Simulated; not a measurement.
# Calculated records

```cif
data_si
_symmetry_space_group_name_H-M 'P 1'
_symmetry_Int_Tables_number 1
_cell_length_a 9.0000
_cell_length_b 7.5000
_cell_length_c 4.9407
_cell_angle_alpha 90.000
_cell_angle_beta 90.000
_cell_angle_gamma 90.000
_cell_volume 333.50
loop_
_atom_site_label
_atom_site_type_symbol
_atom_site_fract_x
_atom_site_fract_y
_atom_site_fract_z
_atom_site_occupancy
Si1 Si 0.49163 0.50000 0.00000 1
Si2 Si 0.50837 0.50000 0.50000 1
_calc_subject 'Si chain started as a zigzag under tension and compression'
_calc_method 'DFT PBE, plane waves, PAW; relaxation at a fixed period (and 2 further levels or steps)'
_calc_program 'unnamed code'
_calc_settings_of_one_run 'stretch 1.3, cutoff 420 eV, 1×1×17 k-mesh, Fermi-Dirac occupations, smearing width 0.05 eV, collinear spin, starting moments 0.3 0.3 μB'
_calc_cost '19 runs, 7.3 min in all on 4 threads of Arm Neoverse V1, shared host (the runs of this entry)'
_calc_notes 'In doubt: warnings of the run leave room for a lower electronic state (in some of the runs), so energies may not be the lowest and differences between runs may mislead. Values taken over the cell’s volume include its vacuum. The program’s warnings: seeded moment not kept. No search over magnetic orders was made; another may lie lower.'
_calc_relaxed_cell_length '3.801 Å'
_calc_conductance_at_period_x_0p88 '3.10 G₀'
_calc_conductance_at_period_x_1p0 '2.00 G₀'
_calc_conductance_at_period_x_1p13 '2.00 G₀'
_calc_conductance_at_period_x_1p3 '3.00 G₀'
_calc_absolute_moment_at_period_x_0p88 '0.0519 μB'
_calc_absolute_moment_at_period_x_1p0 '0 μB'
_calc_absolute_moment_at_period_x_1p3 '0 μB'
```

[Logs are printed without paths, hosts, clocks, repeated set-up lines and the standing remarks that a program may print on its own settings, such as how far it seeks lower states.]

[Hosts, paths, dates, database ids (printed as entryN), source tags and the programs' standing remarks are cut or masked in the printed files.]
